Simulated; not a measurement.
# Na2Y (built on the sites of a database entry of LuAg2): from the cell to its phonons, part 2 of 2

Task: relax Na2Y (built on the sites of a database entry of LuAg2), then find its harmonic phonons.

DFT PBE+D3(BJ), scalar-relativistic, plane waves, PAW.

So far: Starting point; Coarse relaxation; Relaxation. The relaxed cell has a = 3.344, c = 17.169 Å (conventional setting).

The structure was built from a prototype and need not be the compound's stable phase.

## 4. Relaxing to small forces for the phonons

Phonons need a cell at rest on their own settings, so the relaxation is repeated with tight tolerances on forces and stress, using the mesh and the filling of the phonon run that follows.

input.yaml reads:

```yaml
crystal:
  lattice:
    - [-1.6718103788, 1.6718103788, 8.5843387908]
    - [1.6718103788, -1.6718103788, 8.5843387908]
    - [1.6718103788, 1.6718103788, -8.5843387908]
  atoms:
    - { symbol: "Y", position: [0.0, 0.0, 0.0] }
    - { symbol: Na, position: [0.6658247553, 0.6658247553, 0.0] }
    - { symbol: Na, position: [0.3341752447, 0.3341752447, 0.0] }
kpoints:
  mp_grid: { grid: [20, 20, 20] }
hamiltonian:
  xc: pbe
  dispersion: d3bj
scf:
  occupations: { method: methfessel_paxton, width: 0.2 }
output:
  forces: true
  stress: true
  eigenvalues: true
relax:
  adjacent_minimum: "off"
  f_tol: 0.001
  max_steps: 60
  cell: { stress_tol: 0.01 }
```

Run with:

```bash
$ dft run input.yaml --threads 8 --pin off --max-ram 14336MiB --backend cpu --events-out ev --progress --plain --runs-dir out
```

Numbers of over 12 decimals in the logs are rounded to 6 here.

The log of the run:

```text
[...]
Crystal: 3 atoms, lattice volume = 95.971 Å³
Basis set: ecut = 420 eV, 1873 PW (Γ), FFT grids on a1+a3, a2+a3, a3, exchange–correlation on 48×48×120 points (8 copies of the dense FFT grid, shifted against one another)
Bands: 19, of which v1, the nominal top of the filled ones, is band 15 counted from 1 (14 counted from 0)
Symmetry: 16 space group operations
[...]
--- Relaxed structure (4 steps of the walk, 4 accepted, 1 SCFs on fresh bases) ---
[...]
cell:  # Å, volume = 96.0787 Å³
    - [-1.671615, 1.671615, 8.595957]
    - [1.671615, -1.671615, 8.595957]
    - [1.671615, 1.671615, -8.595957]
  atoms:
    - { symbol: Y, position: [0, 0, 0] }
    - { symbol: Na, position: [0.665741, 0.665741, 0] }
    - { symbol: Na, position: [0.334259, 0.334259, 0] }
[key lines of the parts left out:]
SCF converged after 5 iterations
Free energy (F): -6821.479609 eV
Fermi energy:    4.857858 eV
P = ⅓ Tr σ = -0.0043 GPa (-0.043 kbar)
```

The job ended after 26 s (8 threads of Arm Neoverse V2, shared host; peak memory 1.2 GiB).

The steps of the relaxation:

```csv
step,energy less that of the first step (eV),largest force component (eV/Å),pressure (GPa),volume (Å³)
1,0.0000,0.0010,0.01,95.97
2,0.0000,0.0010,0.01,96.00
3,0.0000,0.0010,0.00,96.07
4,0.0000,0.0008,0.00,96.08
5*,0.0000,0.0008,0.00,96.08
```

Relaxation steps marked * repeat the geometry before them on a plane-wave basis chosen anew for their cell, so energy and pressure can jump there.

The run keeps the 16 symmetry operations that it works with, so distortions that break them were not tested.

```csv
"conventional cell, symmetrised",before,after,change
a (Å),3.344,3.343,-0.0 %
b (Å),3.344,3.343,-0.0 %
c (Å),17.169,17.192,+0.1 %
volume (Å³/atom),31.99,32.03,+0.1 %
```

The relaxed structure:

```xyz
3
Lattice="-1.6716 1.6716 8.5960 1.6716 -1.6716 8.5960 1.6716 1.6716 -8.5960" Properties=species:S:1:pos:R:3 pbc="T T T"
Y     0.0000    0.0000    0.0000
Na    0.0000    0.0000   11.4454
Na    0.0000    0.0000    5.7466
```

Numbers from this step:

```
pressure        : -0.004271 GPa
volume per atom : 32.03 Å³
```

The largest force component left is 0.82 meV/Å and the pressure is -0.004 GPa, within the tolerances set. The cell now holds 32.03 Å³/atom.

## 5. Zone-centre response

The zone centre is the only wavevector solved here; it holds the modes that light can see, as far as symmetry allows. No field response is asked, since the mesh shows no gap.

input.yaml, the sections that differ from step 4:

```yaml
crystal:
  lattice:
    - [-1.6716153836, 1.6716153836, 8.5959567681]
    - [1.6716153836, -1.6716153836, 8.5959567681]
    - [1.6716153836, 1.6716153836, -8.5959567681]
  atoms:
    - { symbol: "Y", position: [0.0, 0.0, 0.0] }
    - { symbol: Na, position: [0.6657406143, 0.6657406143, 0.0] }
    - { symbol: Na, position: [0.3342593857, 0.3342593857, 0.0] }
output:
  eigenvalues: true
phonons:
  method: dfpt
# kpoints, hamiltonian, scf: as in step 4
# relax: removed
```

The log of the run:

```text
zone centre: on kpoints.mp_grid the ground state, and the responses unless they are solved on pairs of k-points, stand on 1166 of the mesh's 8000 k-points, reduced under 4 symmetry operations, with k and −k counted as one. Each operation leaves every solved displacement unchanged or reverses it
[...]
Crystal: 3 atoms, lattice volume = 96.079 Å³
Basis set: ecut = 420 eV, 1873 PW (Γ), exchange–correlation on 120×120×120 points (8 copies of the dense FFT grid, shifted against one another)
Bands: 19, of which v1, the nominal top of the filled ones, is band 15 counted from 1 (14 counted from 0)
Symmetry: 16 space group operations
k-points: 1166 of 8000 (irreducible under 4 space group operations, time reversal used)
[...]
SCF iter   1: F=—  HF=-6821.487870 eV  |F-HF|=—  |Δ(HF+E_count)|=         —  Δρ=3.78e-3  dr2=8.86e-2  ethr=1.77e-3  ⟨swp⟩=4.7  Hψ=86278  notcnv=0
[...]
SCF iter  11: F=-6821.479609 eV  HF=-6821.479609 eV  |F-HF|=9.09e-13  |Δ(HF+E_count)|=  4.55e-12  S|Δr|=    0.00e0  Δρ=2.51e-8  dr2=8.87e-13  ethr=1.00e-12  ⟨swp⟩=5.1  Hψ=82264  notcnv=0
[...]
SCF 1 converged in 11 iterations: F = -6821.479609 eV  dr2 = 8.87e-13
[...]
DFPT response loops at Γ: preconditioner auto → Kerker (q_TF=auto, 2.235 Å⁻¹) (partly filled bands, converged f_vac=0.000); β = 1.00, the filter's whole step (`scf.mixing.beta` (0.50) is not read by the response loops under this deck's `scf.mixing.preconditioner`; to damp them name `kerker` or `kerker_dos`, under which they read `scf.mixing.beta`, and type it under 1.00, their step now; both keys bind the ground state too); Broyden in place of MSR1
SCF converged after 11 iterations
[...]
Free energy (F): -6821.479609 eV
[...]
Internal energy: -6821.476145 eV  (E = F + TS)
E sigma→0 (E₀):  -6821.478743 eV
Entropy (-TS):   -0.003464 eV (-1.155 meV/atom)
Fermi energy:    4.857858 eV
[...]
--- Band table (eV; the first three rows and the last of 1166) ---
  k-point 0: bands = [... 11 lower, -17.9959, 0.7395, 2.6737, 3.2590, 4.5533, 5.5394, 8.2531, 8.2531]
  k-point 1: bands = [... 11 lower, -18.0082, 0.8246, 2.7559, 3.2996, 4.6195, 5.5873, 8.0410, 8.1347]
  k-point 2: bands = [... 11 lower, -18.0435, 1.0745, 2.9997, 3.4180, 4.8159, 5.7272, 7.7323, 7.8170]
  k-point 1165: bands = [... 11 lower, -17.9959, 0.9999, 1.7804, 4.1674, 4.5530, 5.4828, 8.2542, 8.2542]
--- Phonons (Γ-DFPT): 4 representative perturbations + reference, on 1166 of 8000 k-points (Σ response iterations 12) ---
  k mesh reduced under 4 symmetry operations, with k and −k counted as one. Each operation leaves every solved displacement unchanged or reverses it
  ASR residual: 1.711e-5 → 0.000e0 eV/Å²; symmetrization residual: 5.090e-6 eV/Å²
  pairwise dispersion correction: d3bj (s6 = 1.0, s8 = 0.7875, a1 = 0.4289, a2_bohr = 4.4407), with the weights of each atom's references fixed at the reference crystal's, and the forces and stress that the weights' published response gives there kept as a pressure on the atom's counted neighbours (hamiltonian.dispersion)
  ASR residual per site (eV/Å²): 1.02e-5 1.71e-5 1.71e-5
  Γ frequencies (cm⁻¹): 0.00 0.00 0.00 80.67 80.67 84.58 84.58 137.02 146.69
  non-analytic LO–TO correction: not included (Born effective charges unavailable; polar crystals: no LO–TO splitting at Γ)
```

Run time: 3.9 min. Hardware: 8 threads; peak memory 5.6 GiB.

In the SCF lines HF is the Harris–Foulkes energy and dr2 the Hartree energy of the density residual, in eV; the loop may stop once dr2 is under the threshold and the program's other checks hold. Hψ counts applications of the Hamiltonian.

Numbers from this step:

| Item | Value |
| --- | --- |
| sum-rule residual before enforcement | 1.71e-5 eV/Å² |
| point group | 4/mmm |
| highest optical mode at the zone centre (no LO-TO term) | 146.7 cm⁻¹ |
| lowest optical zone-centre mode | 80.67 cm⁻¹ |

Patterns of degenerate modes are one choice out of their space. Modes at Γ, with each element's share of the kinetic energy:

```csv
mode,frequency (cm⁻¹),symmetry,Y %,Na %
1,0.0,acoustic,66,34
2,0.0,acoustic,66,34
3,0.0,acoustic,66,34
4,80.7,Eu,34,66
5,80.7,Eu,34,66
6,84.6,Eg,0,100
7,84.6,Eg,0,100
8,137.0,A2u,34,66
9,146.7,A1g,0,100
```

Displacements in mode 5 (80.7 cm⁻¹), the largest set to 1:
```
Y1   0.52  0.00  0.00
Na2 -1.00  0.00  0.00
Na3 -1.00  0.00  0.00
```

Displacements in mode 7 (84.6 cm⁻¹), the largest set to 1:
```
Y1   0.00  0.00  0.00
Na2  1.00 -0.09  0.00
Na3 -1.00  0.09  0.00
```

Before it was imposed, the acoustic sum rule was missed by 1.7e-5 eV/Å². Small misses are needed for a sound result but don't prove that mesh and cutoff are converged. The lowest optical mode is real, 80.7 cm⁻¹.

## 6. Outcome

```yaml
space_group_after_relaxation_within_0p01_a: I4/mmm
volume_per_atom: 32.0 Å³
electronic_character: no gap on this mesh
highest_optical_mode_at_the_zone_centre_no_lo_to_term: 147 cm⁻¹
lowest_optical_zone_centre_mode: 80.7 cm⁻¹
imaginary_modes_at_gamma_the_only_wavevector_solved: none
```

In words: The structure is stable against zone-centre distortions, since no mode there is imaginary; other wavevectors were not solved, so zone-boundary instabilities are untested. The optical modes at Γ span 81 to 147 cm⁻¹. No dispersion was computed. The highest mode in this list at Γ, 146.7 cm⁻¹, is mostly motion of Na (100 % of the kinetic energy). With no gap, or one that is small against the smearing, the frequencies hang on the k mesh and the smearing, most of all near Kohn anomalies. The phonon runs are without spin polarisation, although the cell has an odd electron count. In the phonons the program treats the change of the C6 weights of the dispersion term with coordination only in part. The starting cell was built on a prototype and not taken from a measurement, so the phase need not exist. These are harmonic frequencies at zero temperature: anharmonic shifts, linewidths and thermal expansion are left out.

[Logs are printed without paths, hosts, clocks, repeated set-up lines and the standing remarks that a program may print on its own settings, such as how far it seeks lower states.]

[Hosts, paths, dates, database ids (printed as entryN), source tags and the programs' standing remarks are cut or masked in the printed files.]
